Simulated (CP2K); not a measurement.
# Near-edge X-ray absorption of 2-pyridone by TDDFT, part 2 of 2

Aim: the absorption lines of gas-phase 2-pyridone (O K edge), atom by atom, and how they depend on functional, basis and the core-level correction.

CP2K 2026.2; core excitations of 2-pyridone by linear-response TDDFT with core-valence separation.

So far. Step 4 (GW2X correction, O K edge): Against PBEh(45%) in aug-cc-pVDZ, the leading line moves by +4.45 eV, to 531.73 eV. Step 5 (Another basis, O K edge): Against PBEh(45%) in aug-cc-pVDZ, the leading line moves by -0.63 eV, to 526.65 eV; the strength of O1's goes from 0.0303 to 0.0321.

### 6. Full TDDFT, O K edge

Level of this step: core excitations by linear-response TDDFT with core-valence separation, all-electron GAPW, PBEh(45%) (CP2K).

Changed: the Tamm–Dancoff approximation dropped. The orbitals of the earlier run with this functional and basis are copied in, so most of the SCF is skipped.

The input, run.inp:

```
&GLOBAL
  PROJECT mol
  RUN_TYPE ENERGY
  PRINT_LEVEL LOW
  PREFERRED_DIAG_LIBRARY SCALAPACK
&END GLOBAL
&FORCE_EVAL
  &DFT
    BASIS_SET_FILE_NAME EMSL_BASIS_SETS
    POTENTIAL_FILE_NAME POTENTIAL
    AUTO_BASIS RI_XAS MEDIUM
    CHARGE 0
    &MGRID
      CUTOFF 300
      REL_CUTOFF 50
      NGRIDS 5
    &END MGRID
    &QS
      METHOD GAPW
    &END QS
    &POISSON
      PERIODIC NONE
      PSOLVER WAVELET
    &END POISSON
    &SCF
      SCF_GUESS RESTART
      EPS_SCF 1.0E-07
      MAX_SCF 60
    &END SCF
    &XC
      &XC_FUNCTIONAL
        &HYB_GGA_XC_PBEH
          _BETA 0.45
        &END HYB_GGA_XC_PBEH
      &END XC_FUNCTIONAL
      &HF
        FRACTION 0.45
        &MEMORY
          MAX_MEMORY 6000
        &END MEMORY
      &END HF
    &END XC
    &XAS_TDP
      &DONOR_STATES
        DEFINE_EXCITED BY_INDEX
        ATOM_LIST 1
        STATE_TYPES 1s
        N_SEARCH 7
        LOCALIZE
      &END DONOR_STATES
      TAMM_DANCOFF F
      N_EXCITED 30
      GRID O 150 200
      &KERNEL
        RI_REGION 3
        &XC_FUNCTIONAL
          &HYB_GGA_XC_PBEH
            _BETA 0.45
          &END HYB_GGA_XC_PBEH
        &END XC_FUNCTIONAL
        &EXACT_EXCHANGE
          FRACTION 0.45
        &END EXACT_EXCHANGE
      &END KERNEL
    &END XAS_TDP
    &LOCALIZE
    &END LOCALIZE
  &END DFT
  &SUBSYS
    &CELL
      ABC 14 14 14
      PERIODIC NONE
    &END CELL
    &TOPOLOGY
      &CENTER_COORDINATES
      &END CENTER_COORDINATES
    &END TOPOLOGY
    &COORD
      O     2.660069    0.353384    0.095500
      C     1.425871    0.245821    0.049532
      C     0.450431    1.317653    0.032192
      C    -0.897985    1.068396   -0.015572
      C    -1.409555   -0.260234   -0.051092
      C    -0.514035   -1.296051   -0.035962
      N     0.826544   -1.044221    0.009034
      H     0.848313    2.329646    0.062003
      H    -1.597403    1.905434   -0.026319
      H    -2.476538   -0.460662   -0.087752
      H    -0.808044   -2.344199   -0.057229
      H     1.492332   -1.814967    0.025665
    &END COORD
    &KIND O
      BASIS_SET aug-cc-pVDZ
      POTENTIAL ALL
    &END KIND
    &KIND C
      BASIS_SET aug-cc-pVDZ
      POTENTIAL ALL
    &END KIND
    &KIND N
      BASIS_SET aug-cc-pVDZ
      POTENTIAL ALL
    &END KIND
    &KIND H
      BASIS_SET aug-cc-pVDZ
      POTENTIAL ALL
    &END KIND
  &END SUBSYS
&END FORCE_EVAL
```

Run with:

```console
$ OMP_NUM_THREADS=4 cp2k.psmp -i run.inp -o run.out
```

Numbers of over 12 decimals in the logs are rounded to 6 here.

Log:

```text
 [... SCF ...]
 Total energy:                                              -323.212834
 [...]
  # Start of calculations for donor state of type 1s for atom   1 of kind O
    The following localized MO(s) have been associated with the donor state(s)
    based on the overlap with the components of a minimal STO basis:
                                             Spin   MO index     overlap(sum)
                                                1          1          0.99550
    The next best overlap for spin 1 is 0.00000 for MO with index    1
    Mulliken population analysis retricted to the associated MO(s) yields:
                                                  Spin  MO index     charge
                                                     1         1      0.996
    Calculations done:
    First singlet XAS excitation energy (eV):                527.277714
  !===========================================================================!
  !     End of TDDFPT driven X-rays absorption spectroscopy calculations      !
  !===========================================================================!
 ENERGY| Total FORCE_EVAL ( QS ) energy [hartree]           -323.212834
```

Run time: 17 s. Hardware: 4 threads of Arm Neoverse V2, shared host; peak memory 2.6 GiB.

Against PBEh(45%) in aug-cc-pVDZ, the leading lines stay where they were.

### 7. Scalar relativity, O K edge

Changed: relativity from none to ZORA.

The input, run.inp:

```
&GLOBAL
  PROJECT mol
  RUN_TYPE ENERGY
  PRINT_LEVEL LOW
  PREFERRED_DIAG_LIBRARY SCALAPACK
&END GLOBAL
&FORCE_EVAL
  &DFT
    BASIS_SET_FILE_NAME EMSL_BASIS_SETS
    POTENTIAL_FILE_NAME POTENTIAL
    AUTO_BASIS RI_XAS MEDIUM
    CHARGE 0
    &MGRID
      CUTOFF 300
      REL_CUTOFF 50
      NGRIDS 5
    &END MGRID
    &QS
      METHOD GAPW
    &END QS
    &POISSON
      PERIODIC NONE
      PSOLVER WAVELET
    &END POISSON
    &SCF
      SCF_GUESS ATOMIC
      EPS_SCF 1.0E-07
      MAX_SCF 60
    &END SCF
    &RELATIVISTIC
      METHOD ZORA
      ZORA_TYPE MP
      TRANSFORMATION ATOM
    &END RELATIVISTIC
    &XC
      &XC_FUNCTIONAL
        &HYB_GGA_XC_PBEH
          _BETA 0.45
        &END HYB_GGA_XC_PBEH
      &END XC_FUNCTIONAL
      &HF
        FRACTION 0.45
        &MEMORY
          MAX_MEMORY 6000
        &END MEMORY
      &END HF
    &END XC
    &XAS_TDP
      &DONOR_STATES
        DEFINE_EXCITED BY_INDEX
        ATOM_LIST 1
        STATE_TYPES 1s
        N_SEARCH 7
        LOCALIZE
      &END DONOR_STATES
      TAMM_DANCOFF T
      N_EXCITED 30
      GRID O 150 200
      &KERNEL
        RI_REGION 3
        &XC_FUNCTIONAL
          &HYB_GGA_XC_PBEH
            _BETA 0.45
          &END HYB_GGA_XC_PBEH
        &END XC_FUNCTIONAL
        &EXACT_EXCHANGE
          FRACTION 0.45
        &END EXACT_EXCHANGE
      &END KERNEL
    &END XAS_TDP
    &LOCALIZE
    &END LOCALIZE
  &END DFT
  &SUBSYS
    &CELL
      ABC 14 14 14
      PERIODIC NONE
    &END CELL
    &TOPOLOGY
      &CENTER_COORDINATES
      &END CENTER_COORDINATES
    &END TOPOLOGY
    &COORD
      O     2.660069    0.353384    0.095500
      C     1.425871    0.245821    0.049532
      C     0.450431    1.317653    0.032192
      C    -0.897985    1.068396   -0.015572
      C    -1.409555   -0.260234   -0.051092
      C    -0.514035   -1.296051   -0.035962
      N     0.826544   -1.044221    0.009034
      H     0.848313    2.329646    0.062003
      H    -1.597403    1.905434   -0.026319
      H    -2.476538   -0.460662   -0.087752
      H    -0.808044   -2.344199   -0.057229
      H     1.492332   -1.814967    0.025665
    &END COORD
    &KIND O
      BASIS_SET aug-cc-pVDZ
      POTENTIAL ALL
    &END KIND
    &KIND C
      BASIS_SET aug-cc-pVDZ
      POTENTIAL ALL
    &END KIND
    &KIND N
      BASIS_SET aug-cc-pVDZ
      POTENTIAL ALL
    &END KIND
    &KIND H
      BASIS_SET aug-cc-pVDZ
      POTENTIAL ALL
    &END KIND
  &END SUBSYS
&END FORCE_EVAL
```

Log:

```text
 [... SCF ...]
 Total energy:                                              -323.428334
 [...]
  # Start of calculations for donor state of type 1s for atom   1 of kind O
    The following localized MO(s) have been associated with the donor state(s)
    based on the overlap with the components of a minimal STO basis:
                                             Spin   MO index     overlap(sum)
                                                1          1          0.99292
    The next best overlap for spin 1 is 0.00000 for MO with index    1
    Mulliken population analysis retricted to the associated MO(s) yields:
                                                  Spin  MO index     charge
                                                     1         1      0.993
    Calculations done:
    First singlet XAS excitation energy (eV):                528.227575
  !===========================================================================!
  !     End of TDDFPT driven X-rays absorption spectroscopy calculations      !
  !===========================================================================!
 ENERGY| Total FORCE_EVAL ( QS ) energy [hartree]           -323.428334
```

It took 62 s on 4 threads; peak memory 2.6 GiB.

Against PBEh(45%) in aug-cc-pVDZ, the leading line moves by +0.95 eV, to 528.23 eV.

### 8. A changed run, O K edge

In this try the input is made faulty on purpose, to show what that does.

The input, run.inp:

```
&GLOBAL
  PROJECT mol
  RUN_TYPE ENERGY
  PRINT_LEVEL LOW
  PREFERRED_DIAG_LIBRARY SCALAPACK
&END GLOBAL
&FORCE_EVAL
  &DFT
    BASIS_SET_FILE_NAME EMSL_BASIS_SETS
    POTENTIAL_FILE_NAME POTENTIAL
    AUTO_BASIS RI_XAS MEDIUM
    CHARGE 0
    &MGRID
      CUTOFF 300
      REL_CUTOFF 50
      NGRIDS 5
    &END MGRID
    &QS
      METHOD GAPW
    &END QS
    &POISSON
      PERIODIC NONE
      PSOLVER WAVELET
    &END POISSON
    &SCF
      SCF_GUESS ATOMIC
      EPS_SCF 1.0E-07
      MAX_SCF 60
    &END SCF
    &XC
      &XC_FUNCTIONAL
        &HYB_GGA_XC_PBEH
          _BETA 0.45
        &END HYB_GGA_XC_PBEH
      &END XC_FUNCTIONAL
      &HF
        FRACTION 0.45
        &MEMORY
          MAX_MEMORY 6000
        &END MEMORY
      &END HF
    &END XC
    &XAS_TDP
      &DONOR_STATES
        DEFINE_EXCITED BY_INDEX
        ATOM_LIST 1
        STATE_TYPES 1s
        N_SEARCH 7
        LOCALIZE
      &END DONOR_STATES
      TAMM_DANCOFF T
      N_EXCITED 30
      GRID O 150 200
      &KERNEL
        RI_REGION 3
        &XC_FUNCTIONAL
          &HYB_GGA_XC_PBEH
            _BETA 0.45
          &END HYB_GGA_XC_PBEH
        &END XC_FUNCTIONAL
        &EXACT_EXCHANGE
          FRACTION 0.45
        &END EXACT_EXCHANGE
      &END KERNEL
    &END XAS_TDP
    &LOCALIZE
    &END LOCALIZE
  &END DFT
  &SUBSYS
    &CELL
      ABC 14 14 14
      PERIODIC NONE
    &END CELL
    &TOPOLOGY
      &CENTER_COORDINATES
      &END CENTER_COORDINATES
    &END TOPOLOGY
    &COORD
      O     2.660069    0.353384    0.095500
      C     1.425871    0.245821    0.049532
      C     0.450431    1.317653    0.032192
      C    -0.897985    1.068396   -0.015572
      C    -1.409555   -0.260234   -0.051092
      C    -0.514035   -1.296051   -0.035962
      N     0.826544   -1.044221    0.009034
      H     0.848313    2.329646    0.062003
      H    -1.597403    1.905434   -0.026319
      H    -2.476538   -0.460662   -0.087752
      H    -0.808044   -2.344199   -0.057229
      H     1.492332   -1.814967    0.025665
    &END COORD
    &KIND O
      BASIS_SET 3-21G*
      POTENTIAL ALL
    &END KIND
    &KIND C
      BASIS_SET 3-21G*
      POTENTIAL ALL
    &END KIND
    &KIND N
      BASIS_SET 3-21G*
      POTENTIAL ALL
    &END KIND
    &KIND H
      BASIS_SET 3-21G*
      POTENTIAL ALL
    &END KIND
  &END SUBSYS
&END FORCE_EVAL
```

Log:

```text
 [... SCF ...]
 Total energy:                                              -321.385500
 [...]
  # Start of calculations for donor state of type 1s for atom   1 of kind O
    The following localized MO(s) have been associated with the donor state(s)
    based on the overlap with the components of a minimal STO basis:
                                             Spin   MO index     overlap(sum)
                                                1          1          0.99439
    The next best overlap for spin 1 is 0.00000 for MO with index    1
    Mulliken population analysis retricted to the associated MO(s) yields:
                                                  Spin  MO index     charge
                                                     1         1      0.995
    Calculations done:
    First singlet XAS excitation energy (eV):                524.344629
  !===========================================================================!
  !     End of TDDFPT driven X-rays absorption spectroscopy calculations      !
  !===========================================================================!
 ENERGY| Total FORCE_EVAL ( QS ) energy [hartree]           -321.385500
```

The job ended after 32 s (4 threads; peak memory 1.7 GiB; 60 s of CPU time).

The input has a fault: the basis is far too small. Against PBEh(45%) in aug-cc-pVDZ, the leading line moves by -2.93 eV, to 524.35 eV; the strength of O1's goes from 0.0303 to 0.0331. The next line of O1 over the strength cut lies 2.53 eV higher, against 2.18.

```tsv
atom	energy (eV)	states	strength, one atom
O1 (bonded to C)	524.35	1	0.0331
	526.88	1	0.0022
	529.97	1	0.0048
	531.15	1	0.0158
```

### 9. The O K edge level by level

```tsv
level	exact exchange (%)	O1 (eV)
PBEh(45%)	45	527.28
PBEh(45%) + GW2X	45	531.73
```

Leading lines.

### 10. Outcome

| Property | Result |
| --- | --- |
| O 1s ionisation energy, PBEh(45%) + GW2X | O1 536.38 eV |
| O K edge, leading lines, PBEh(45%) + GW2X | O1 531.73 eV |

In words: ZORA raises the O K line by 0.95 eV in this basis. Not shown: BHandHLYP at the O K edge, which gave a spurious low root or one that runs against the share of exact exchange. Lines are vertical, at one geometry, with no vibrational structure. GW2X ionisation energies and lines can be off by 1 to 2 eV either way, and a good line position may hide errors that cancel. These values hold no scalar relativity, about 0.4 eV for O 1s. Rydberg lines, and the discretised continuum above threshold, depend on the basis and the box.

[Banner, clock and machine lines of the logs are left out without a mark of their own.]

[Logs are printed without paths, hosts, clocks, repeated set-up lines and the standing remarks that a program may print on its own settings, such as how far it seeks lower states.]

[Hosts, paths, dates, database ids (printed as entryN), source tags and the programs' standing remarks are cut or masked in the printed files.]
